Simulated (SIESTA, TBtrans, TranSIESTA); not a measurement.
## Transport through 1 layer of W in Ag(111), on the host's in-plane sites, first of a series

How does the conductance change along a series of junctions, the first being 1 layer of W in Ag(111), on the host's in-plane sites? The current runs along the third cell vector; the first and last atoms are layers of the leads.

Main program and level: SIESTA 5.4.2 and TBtrans 5.4.2; LDA, numerical atomic orbitals (DZP), PseudoDojo norm-conserving files converted to PSML; Green functions with half-infinite leads, in the first sound run; inputs show where later runs differ.

This is a report of a sequence of runs, with most program output left out.

## Step 1: Starting point

The cell holds 15 atoms: 14 Ag and 1 W. Cell: a = 2.934 Å, b = 2.934 Å, c = 35.700 Å, α = 90.0°, β = 90.0°, γ = 60.0°. Regions: left electrode layer, 3 atoms (3 Ag); scattering region, 9 atoms (8 Ag and 1 W); right electrode layer, 3 atoms (3 Ag). The structure's axis is c.

Coordinates:

```xyz
15
Lattice="2.9345 0.0000 0.0000 1.4672 2.5413 0.0000 0.0000 0.0000 35.7001" Properties=species:S:1:pos:R:3 pbc="T T T"
Ag    0.0000    0.0000    1.1980
Ag    1.4672    0.8471    3.5940
Ag    2.9345    1.6942    5.9900
Ag    0.0000    0.0000    8.3860
Ag    1.4672    0.8471   10.7820
Ag    2.9345    1.6942   13.1780
W     0.0000    0.0000   15.4540
Ag    1.4672    0.8471   17.7301
Ag    2.9345    1.6942   20.1261
Ag    0.0000    0.0000   22.5221
Ag    1.4672    0.8471   24.9181
Ag    2.9345    1.6942   27.3141
Ag    0.0000    0.0000   29.7101
Ag    1.4672    0.8471   32.1061
Ag    2.9345    1.6942   34.5021
```

## Step 2: Bulk run of the lead

First the electrode alone: a periodic run of one principal layer, saved for the self-energies. Its Fermi level is the reference for all that follows.

ELEC.fdf reads:

```
SystemLabel ELEC
NumberOfAtoms 3
NumberOfSpecies 2
%block ChemicalSpeciesLabel
  1 47 Ag
  2 74 W
%endblock ChemicalSpeciesLabel
LatticeConstant 1.0 Ang
%block LatticeVectors
  2.934493 0.000000 0.000000
  1.467247 2.541346 0.000000
  0.000000 0.000000 7.188011
%endblock LatticeVectors
AtomicCoordinatesFormat Ang
%block AtomicCoordinatesAndAtomicSpecies
  0.000000 0.000000 1.198002 1
  1.467247 0.847115 3.594005 1
  2.934493 1.694230 5.990009 1
%endblock AtomicCoordinatesAndAtomicSpecies
XC.Functional LDA
XC.Authors PW92
PAO.BasisSize DZP
PAO.EnergyShift 0.01 Ry
PAO.SplitNorm 0.15
Mesh.Cutoff 300 Ry
ElectronicTemperature 300 K
Spin non-polarized
MaxSCFIterations 200
SCF.MustConverge true
SCF.DM.Tolerance 0.0001
SCF.H.Tolerance 0.001 eV
SCF.Mixer.Method Pulay
SCF.Mixer.Weight 0.05
SCF.Mixer.History 10
WriteMullikenPop 1
%block kgrid.MonkhorstPack
  10 0 0 0.0
  0 10 0 0.0
  0 0 14 0.0
%endblock kgrid.MonkhorstPack
Diag.ParallelOverK true
TS.HS.Save true
TS.DE.Save true
```

Run with:

```console
OMP_NUM_THREADS=1 mpirun -n 4 siesta ELEC.fdf > s0.lead.out
```

Run time: 13 s. Hardware: 4 MPI ranks of Arm Neoverse V1, shared host; peak memory 0.69 GiB.

Numbers from this step:

* free energy: -12648.5324 eV
* Fermi energy: -2.548 eV
* orbitals: 57
* largest coupling past the next principal layer: 0 eV

SIESTA lists orbital radii in bohr. The longest on the lead's atoms, 6.78 bohr, is 3.59 Å, so two such orbitals overlap up to 7.17 Å; the nearest atoms of layers two apart are 9.73 Å apart. The projectors of the pseudopotentials let the Hamiltonian reach a little farther than the overlap.

The open system couples each principal layer to its neighbours alone. The stored Hamiltonian has no element past the next layer.

## Step 3: The junction at zero bias, 15 atoms, case layers 1

This step: LDA, numerical atomic orbitals (DZP), PseudoDojo norm-conserving files converted to PSML; periodic run of the junction (SIESTA 5.4.2).

The junction runs as a periodic cell, and its Hamiltonian is saved for the transmission.

DEV.fdf reads:

```
SystemLabel DEV
NumberOfAtoms 15
NumberOfSpecies 2
%block ChemicalSpeciesLabel
  1 47 Ag
  2 74 W
%endblock ChemicalSpeciesLabel
LatticeConstant 1.0 Ang
%block LatticeVectors
  2.934493 0.000000 0.000000
  1.467247 2.541346 0.000000
  0.000000 0.000000 35.700079
%endblock LatticeVectors
AtomicCoordinatesFormat Ang
%block AtomicCoordinatesAndAtomicSpecies
  0.000000 0.000000 1.198002 1
  1.467247 0.847115 3.594005 1
  2.934493 1.694230 5.990009 1
  0.000000 0.000000 8.386013 1
  1.467247 0.847115 10.782016 1
  2.934493 1.694230 13.178020 1
  0.000000 0.000000 15.454036 2
  1.467247 0.847115 17.730052 1
  2.934493 1.694230 20.126056 1
  0.000000 0.000000 22.522059 1
  1.467247 0.847115 24.918063 1
  2.934493 1.694230 27.314067 1
  0.000000 0.000000 29.710070 1
  1.467247 0.847115 32.106074 1
  2.934493 1.694230 34.502078 1
%endblock AtomicCoordinatesAndAtomicSpecies
XC.Functional LDA
XC.Authors PW92
PAO.BasisSize DZP
PAO.EnergyShift 0.01 Ry
PAO.SplitNorm 0.15
Mesh.Cutoff 300 Ry
ElectronicTemperature 300 K
Spin non-polarized
MaxSCFIterations 200
SCF.MustConverge true
SCF.DM.Tolerance 0.0001
SCF.H.Tolerance 0.001 eV
SCF.Mixer.Method Pulay
SCF.Mixer.Weight 0.05
SCF.Mixer.History 10
WriteMullikenPop 1
%block kgrid.MonkhorstPack
  10 0 0 0.0
  0 10 0 0.0
  0 0 2 0.0
%endblock kgrid.MonkhorstPack
%block TS.Elecs
  Left
  Right
%endblock TS.Elecs
%block TS.Elec.Left
  HS ELEC.TSHS
  DM-init bulk
  chemical-potential Left
  semi-inf-direction -A3
  electrode-position 1
  bulk true
  Eta 0.0001 eV
  Out-of-core true
  tbt.Out-of-core false
%endblock TS.Elec.Left
%block TS.Elec.Right
  HS ELEC.TSHS
  DM-init bulk
  chemical-potential Right
  semi-inf-direction +A3
  electrode-position end -1
  bulk true
  Eta 0.0001 eV
  Out-of-core true
  tbt.Out-of-core false
%endblock TS.Elec.Right
%block TS.ChemPots
  Left
  Right
%endblock TS.ChemPots
%block TS.ChemPot.Left
  mu V/2
  contour.eq
    begin
      C-Left
      T-Left
    end
%endblock TS.ChemPot.Left
%block TS.Contour.C-Left
  part circle
  from -110.0 eV + V/2 to -10 kT + V/2
  points 40
  method g-legendre
%endblock TS.Contour.C-Left
%block TS.Contour.T-Left
  part tail
  from prev to inf
  points 10
  method g-fermi
%endblock TS.Contour.T-Left
%block TS.ChemPot.Right
  mu -V/2
  contour.eq
    begin
      C-Right
      T-Right
    end
%endblock TS.ChemPot.Right
%block TS.Contour.C-Right
  part circle
  from -110.0 eV - V/2 to -10 kT - V/2
  points 40
  method g-legendre
%endblock TS.Contour.C-Right
%block TS.Contour.T-Right
  part tail
  from prev to inf
  points 10
  method g-fermi
%endblock TS.Contour.T-Right
TS.Elecs.Neglect.Principal true
TS.Contours.Eq.Pole 2.5 eV
%block TS.Contours.nEq
  neq
%endblock TS.Contours.nEq
%block TS.Contour.nEq.neq
  part line
  from -|V|/2 - 5 kT to |V|/2 + 5 kT
  delta 0.02 eV
  method mid-rule
%endblock TS.Contour.nEq.neq
Diag.ParallelOverK true
SaveElectrostaticPotential true
DM.UseSaveDM true
SolutionMethod diagon
TS.HS.Save true
```

Run with:

```console
OMP_NUM_THREADS=1 mpirun -n 4 siesta DEV.fdf > s0.scf0.out
```

Elapsed: 96 s, on 4 MPI ranks; peak memory 0.91 GiB.

This step gave:

- free energy: -61090.0837 eV
- Fermi energy: -2.564 eV
- orbitals: 285
- lead step: 0.006621 eV

This run is periodic; the leads' self-energies come in only at the next step. Counted from each run's Fermi level, the end layer's on-site energies lie 0.0066 eV from those of the bulk electrode, a small step on average.

## Step 4: T(E) at 0 V, 15 atoms, case layers 1

This step: LDA, numerical atomic orbitals (DZP), PseudoDojo norm-conserving files converted to PSML; Hamiltonian of the periodic cell between leads' self-energies (TBtrans 5.4.2).

With the Hamiltonian fixed, the transmission follows on an energy grid along the real axis; no further self-consistency is needed.

TBT.fdf reads:

```
TS.Voltage 0 eV
TBT.HS DEV.TSHS
%block TBT.k
  18 0 0 0.0
  0 18 0 0.0
  0 0 1 0.0
%endblock TBT.k
%block TBT.Contour.line
  from -1.02 eV to 1.02 eV
  delta 0.04 eV
  method mid-rule
%endblock TBT.Contour.line
TBT.T.Bulk true
TBT.DOS.Gf true
TBT.T.Eig 0
TBT.Elecs.Eta 0.0001 eV
%include DEV.fdf
```

Run with:

```console
OMP_NUM_THREADS=1 mpirun -n 4 tbtrans TBT.fdf > s0.tbt0.out
```

Elapsed: 50 s, on 4 MPI ranks; peak memory 0.19 GiB.

This step gave:

```
transmission at the Fermi level : 0.5066
open channels of the lead       : 0.8053
conductance                     : 0.5121 G₀
conductance per area            : 5.32e14 S/m²
thermopower                     : 3.221 μV/K
```

One spin. Transmission against energy, zero at the Fermi level:

energy (eV), transmission and a bar from the least value:
```
   -1.000      0.303 
   -0.920      0.333 ####
   -0.880      0.345 #####
   -0.800      0.360 #######
   -0.720      0.374 #########
   -0.640      0.402 #############
   -0.600      0.407 #############
   -0.520      0.408 ##############
   -0.440      0.422 ###############
   -0.360      0.485 #######################
   -0.320      0.520 ############################
   -0.240      0.516 ###########################
   -0.160      0.536 ##############################
   -0.120      0.535 ##############################
   -0.040      0.528 #############################
    0.000      0.507 ##########################
    0.040      0.503 ##########################
    0.120      0.493 ########################
    0.160      0.482 #######################
    0.240      0.459 ####################
    0.320      0.457 ####################
    0.360      0.454 ###################
    0.440      0.454 ###################
    0.520      0.466 #####################
    0.600      0.456 ####################
    0.640      0.456 ####################
    0.720      0.465 #####################
    0.800      0.467 #####################
    0.880      0.463 #####################
    0.920      0.460 ####################
    1.000      0.458 ####################
```

At the mean Fermi level; k in fractions of b1, b2. Transmission by k, the first 40 of 164 rows:

| k1 | k2 | weight | t |
| --- | --- | --- | --- |
| -0.4444 | -2.09e-17 | 0.006173 | 0.9527 |
| -0.3889 | 2.33e-17 | 0.006173 | 0.9377 |
| -0.3333 | -3.27e-18 | 0.006173 | 0.201 |
| -0.2778 | 1.98e-18 | 0.006173 | 0.9806 |
| -0.2222 | -1.04e-17 | 0.006173 | 0.4984 |
| -0.1667 | -1.64e-18 | 0.006173 | 0.1108 |
| -0.1111 | -5.22e-18 | 0.006173 | 0.2309 |
| -0.05556 | -2.61e-18 | 0.006173 | 1.05e-6 |
| 0 | 0 | 0.003086 | 1.26e-9 |
| 0.5 | 2.97e-17 | 0.003086 | 0.6444 |
| -0.4444 | 0.05556 | 0.006173 | 0.7707 |
| -0.3889 | 0.05556 | 0.006173 | 0.9973 |
| -0.3333 | 0.05556 | 0.006173 | 0.5439 |
| -0.2778 | 0.05556 | 0.006173 | 0.9602 |
| -0.2222 | 0.05556 | 0.006173 | 0.6756 |
| -0.1667 | 0.05556 | 0.006173 | 0.2105 |
| -0.1111 | 0.05556 | 0.006173 | 0.03221 |
| -0.05556 | 0.05556 | 0.006173 | 0.3737 |
| 0 | 0.05556 | 0.006173 | 1.05e-6 |
| 0.05556 | 0.05556 | 0.006173 | 1.05e-6 |
| 0.1111 | 0.05556 | 0.006173 | 0.3737 |
| 0.1667 | 0.05556 | 0.006173 | 0.03221 |
| 0.2222 | 0.05556 | 0.006173 | 0.2105 |
| 0.2778 | 0.05556 | 0.006173 | 0.6756 |
| 0.3333 | 0.05556 | 0.006173 | 0.9602 |
| 0.3889 | 0.05556 | 0.006173 | 0.5439 |
| 0.4444 | 0.05556 | 0.006173 | 0.9973 |
| 0.5 | 0.05556 | 0.006173 | 0.7706 |
| -0.4444 | 0.1111 | 0.006173 | 1.89e-11 |
| -0.3889 | 0.1111 | 0.006173 | 0.9786 |
| -0.3333 | 0.1111 | 0.006173 | 0.5177 |
| -0.2778 | 0.1111 | 0.006173 | 0.9505 |
| -0.2222 | 0.1111 | 0.006173 | 0.7408 |
| -0.1667 | 0.1111 | 0.006173 | 0.3226 |
| -0.1111 | 0.1111 | 0.006173 | 0.05758 |
| -0.05556 | 0.1111 | 0.006173 | 0.03221 |
| 0 | 0.1111 | 0.006173 | 0.2309 |
| 0.05556 | 0.1111 | 0.006173 | 0.3737 |
| 0.1111 | 0.1111 | 0.006173 | 0.2309 |
| 0.1667 | 0.1111 | 0.006173 | 0.03221 |

Mulliken DOS an atom, one spin over height of the atomic layer and energy from the Fermi level.

Values in states/eV, 22 rows by 9 columns, each cell a mean:
```
0.14 0.15 0.11 0.44 0.11 0.15 0.14 0.14 0.11
0.15 0.15 0.11 0.44 0.11 0.15 0.16 0.16 0.11
0.16 0.14 0.10 0.41 0.10 0.14 0.18 0.20 0.15
0.16 0.13 0.10 0.42 0.10 0.13 0.17 0.21 0.20
0.13 0.11 0.11 0.49 0.11 0.11 0.13 0.14 0.15
0.12 0.10 0.10 0.54 0.10 0.10 0.12 0.11 0.12
0.12 0.10 0.10 0.44 0.10 0.10 0.12 0.10 0.11
0.12 0.10 0.10 0.43 0.10 0.10 0.12 0.11 0.11
0.13 0.13 0.19 1.01 0.19 0.12 0.13 0.11 0.11
0.12 0.11 0.14 0.66 0.14 0.11 0.12 0.12 0.11
0.12 0.11 0.10 0.38 0.10 0.11 0.12 0.13 0.12
0.12 0.13 0.11 0.40 0.11 0.13 0.12 0.13 0.13
0.13 0.14 0.11 0.43 0.11 0.14 0.13 0.13 0.13
0.14 0.15 0.12 0.54 0.12 0.15 0.15 0.13 0.13
0.17 0.17 0.13 0.54 0.13 0.17 0.18 0.17 0.14
0.16 0.15 0.11 0.60 0.11 0.15 0.17 0.19 0.17
0.13 0.13 0.09 0.51 0.09 0.13 0.14 0.15 0.14
0.08 0.09 0.08 0.57 0.08 0.09 0.08 0.09 0.08
0.08 0.10 0.08 0.52 0.08 0.10 0.09 0.09 0.09
0.09 0.10 0.08 0.50 0.08 0.10 0.09 0.10 0.09
0.09 0.11 0.08 0.51 0.08 0.11 0.10 0.10 0.10
0.10 0.11 0.07 0.43 0.07 0.11 0.10 0.10 0.11
```
Columns: height of the atomic layer (Å) from 8.39 to 27.3; rows upwards: energy from the Fermi level (eV) from -1 to 1.

One spin. Table of open channels of the lead by energy, zero at the Fermi level:

energy (eV), open channels of the lead and a bar from the least value:
```
   -1.000      0.670 
   -0.960      0.670 
   -0.880      0.670 
   -0.840      0.670 
   -0.800      0.670 
   -0.720      0.670 
   -0.680      0.670 
   -0.640      0.670 
   -0.560      0.670 
   -0.520      0.707 #####
   -0.440      0.744 ###########
   -0.400      0.781 ################
   -0.360      0.781 ################
   -0.280      0.818 #####################
   -0.240      0.824 ######################
   -0.200      0.824 ######################
   -0.120      0.824 ######################
   -0.080      0.824 ######################
   -0.040      0.824 ######################
    0.000      0.805 ###################
    0.040      0.805 ###################
    0.080      0.805 ###################
    0.120      0.805 ###################
    0.200      0.805 ###################
    0.240      0.805 ###################
    0.280      0.805 ###################
    0.360      0.805 ###################
    0.400      0.805 ###################
    0.440      0.805 ###################
    0.520      0.805 ###################
    0.560      0.805 ###################
    0.640      0.842 #########################
    0.680      0.879 ##############################
    0.720      0.879 ##############################
    0.800      0.879 ##############################
    0.840      0.879 ##############################
    0.880      0.879 ##############################
    0.960      0.879 ##############################
    1.000      0.879 ##############################
```

One spin; device region. The density of states, device by energy, zero at the Fermi level; read off at these points:

energy (eV), density of states, device (states/eV) and a bar from the least value:
```
   -1.000       1.20 #
   -0.960       1.22 #
   -0.880       1.29 ##
   -0.840       1.27 ##
   -0.800       1.24 #
   -0.720       1.19 
   -0.680       1.21 #
   -0.640       1.27 #
   -0.560       1.16 
   -0.520       1.54 #####
   -0.440       1.79 #########
   -0.400       1.88 ##########
   -0.360       1.76 ########
   -0.280       1.75 ########
   -0.240       1.64 ######
   -0.200       1.57 ######
   -0.120       1.41 ###
   -0.080       1.40 ###
   -0.040       1.42 ###
    0.000       1.30 ##
    0.040       1.29 ##
    0.080       1.28 ##
    0.120       1.71 #######
    0.200       3.40 ##############################
    0.240       1.37 ###
    0.280       1.33 ##
    0.360       1.28 ##
    0.400       1.27 ##
    0.440       1.30 ##
    0.520       1.50 #####
    0.560       1.40 ###
    0.640       1.56 #####
    0.680       1.65 #######
    0.720       1.66 #######
    0.800       1.59 ######
    0.840       1.56 #####
    0.880       1.53 #####
    0.960       1.47 ####
    1.000       1.47 ####
```

The conductance is 0.512 G0. By hand: With G0 = 2e²/h = 77.48 µS, G = 0.512 × 77.48 µS = 39.7 µS, a resistance of 25.2 kΩ a cell. Mott's formula S = −(π²k²T/3e) d ln T/dE has the factor 7.33 µV/K × eV at 300 K; T(−0.05 eV) = 0.5290 and T(+0.05 eV) = 0.5019 give a slope of -0.526 per eV and S ≈ 3.85 µV/K, against 3.22 from the full integral. Per area that is a resistance of 0.00188 Ω µm², or 0.693 fΩ m² once the contact resistance of the lead's 0.8113 channels (thermal mean) is taken off.

## Step 5: The junction at zero bias, 15 atoms, case layers 2

This step: LDA, numerical atomic orbitals (DZP), PseudoDojo norm-conserving files converted to PSML; periodic run of the junction (SIESTA 5.4.2).

System of this step: 2 layers of W in Ag(111), on the host's in-plane sites. The cell holds 15 atoms: 13 Ag and 2 W. Cell: a = 2.934 Å, b = 2.934 Å, c = 35.460 Å, α = 90.0°, β = 90.0°, γ = 60.0°. Regions: left electrode layer, 3 atoms (3 Ag); scattering region, 9 atoms (7 Ag and 2 W); right electrode layer, 3 atoms (3 Ag). The structure's axis is c.

Changed here: layers 2.

DEV.fdf: that of step 3 with these lines changed.

```diff
@@ -11,3 +11,3 @@
   1.467247 2.541346 0.000000
-  0.000000 0.000000 35.700079
+  0.000000 0.000000 35.460104
 %endblock LatticeVectors
@@ -22,10 +22,10 @@
   0.000000 0.000000 15.454036 2
-  1.467247 0.847115 17.730052 1
-  2.934493 1.694230 20.126056 1
-  0.000000 0.000000 22.522059 1
-  1.467247 0.847115 24.918063 1
-  2.934493 1.694230 27.314067 1
-  0.000000 0.000000 29.710070 1
-  1.467247 0.847115 32.106074 1
-  2.934493 1.694230 34.502078 1
+  1.467247 0.847115 17.610065 2
+  2.934493 1.694230 19.886081 1
+  0.000000 0.000000 22.282085 1
+  1.467247 0.847115 24.678088 1
+  2.934493 1.694230 27.074092 1
+  0.000000 0.000000 29.470095 1
+  1.467247 0.847115 31.866099 1
+  2.934493 1.694230 34.262103 1
 %endblock AtomicCoordinatesAndAtomicSpecies
```

Run with:

```console
OMP_NUM_THREADS=1 mpirun -n 4 siesta DEV.fdf > s1.scf0.out
```

Wall time 1.8 min (4 MPI ranks); peak memory 0.92 GiB.

Counted from each run's Fermi level, the end layer's on-site energies lie 0.012 eV from those of the bulk electrode, a small step on average.

## Step 6: Transmission at zero bias, 15 atoms, case layers 2

This step: LDA, numerical atomic orbitals (DZP), PseudoDojo norm-conserving files converted to PSML; Hamiltonian of the periodic cell between leads' self-energies (TBtrans 5.4.2).

TBT.fdf is that of step 4.

Run with:

```console
OMP_NUM_THREADS=1 mpirun -n 4 tbtrans TBT.fdf > s1.tbt0.out
```

It took 51 s on 4 MPI ranks; peak memory 0.19 GiB.

One spin. Transmission against energy, zero at the Fermi level:

| energy (eV) | transmission |
| --- | --- |
| -1.000 | 0.323 |
| -0.920 | 0.329 |
| -0.880 | 0.334 |
| -0.800 | 0.353 |
| -0.720 | 0.358 |
| -0.640 | 0.390 |
| -0.600 | 0.402 |
| -0.520 | 0.465 |
| -0.440 | 0.460 |
| -0.360 | 0.471 |
| -0.320 | 0.530 |
| -0.240 | 0.558 |
| -0.160 | 0.565 |
| -0.120 | 0.563 |
| -0.040 | 0.551 |
| 0.000 | 0.540 |
| 0.040 | 0.542 |
| 0.120 | 0.538 |
| 0.160 | 0.536 |
| 0.240 | 0.510 |
| 0.320 | 0.439 |
| 0.360 | 0.402 |
| 0.440 | 0.349 |
| 0.520 | 0.365 |
| 0.600 | 0.375 |
| 0.640 | 0.360 |
| 0.720 | 0.342 |
| 0.800 | 0.343 |
| 0.880 | 0.338 |
| 0.920 | 0.334 |
| 1.000 | 0.327 |

The conductance is 0.544 G0, 6.3 % over that of the case layers 1. Per area that is a resistance of 0.00177 Ω µm², or 0.582 fΩ m² once the contact resistance of the lead's 0.8113 channels (thermal mean) is taken off.

## Step 7: The junction at zero bias, 15 atoms, case layers 3

This step: LDA, numerical atomic orbitals (DZP), PseudoDojo norm-conserving files converted to PSML; periodic run of the junction (SIESTA 5.4.2).

System of this step: 3 layers of W in Ag(111), on the host's in-plane sites. The cell holds 15 atoms: 12 Ag and 3 W. Its edges and angles: a = 2.934 Å, b = 2.934 Å, c = 35.220 Å, α = 90.0°, β = 90.0°, γ = 60.0°. Regions: left electrode layer, 3 atoms (3 Ag); scattering region, 9 atoms (6 Ag and 3 W); right electrode layer, 3 atoms (3 Ag). The structure's axis is c.

Changed here: layers 3.

DEV.fdf: that of step 5 with these lines changed.

```diff
@@ -11,3 +11,3 @@
   1.467247 2.541346 0.000000
-  0.000000 0.000000 35.460104
+  0.000000 0.000000 35.220129
 %endblock LatticeVectors
@@ -23,9 +23,9 @@
   1.467247 0.847115 17.610065 2
-  2.934493 1.694230 19.886081 1
-  0.000000 0.000000 22.282085 1
-  1.467247 0.847115 24.678088 1
-  2.934493 1.694230 27.074092 1
-  0.000000 0.000000 29.470095 1
-  1.467247 0.847115 31.866099 1
-  2.934493 1.694230 34.262103 1
+  2.934493 1.694230 19.766093 2
+  0.000000 0.000000 22.042110 1
+  1.467247 0.847115 24.438113 1
+  2.934493 1.694230 26.834117 1
+  0.000000 0.000000 29.230120 1
+  1.467247 0.847115 31.626124 1
+  2.934493 1.694230 34.022128 1
 %endblock AtomicCoordinatesAndAtomicSpecies
```

Run with:

```console
OMP_NUM_THREADS=1 mpirun -n 4 siesta DEV.fdf > s2.scf0.out
```

Wall time 1.7 min (4 MPI ranks); peak memory 0.93 GiB.

Counted from each run's Fermi level, the end layer's on-site energies lie 0.0039 eV from those of the bulk electrode, a small step on average.

(Part 1 of 2 ends here.)

[Logs are printed without paths, hosts, clocks, repeated set-up lines and the standing remarks that a program may print on its own settings, such as how far it seeks lower states.]

[Hosts, paths, dates, database ids (printed as entryN), source tags and the programs' standing remarks are cut or masked in the printed files.]
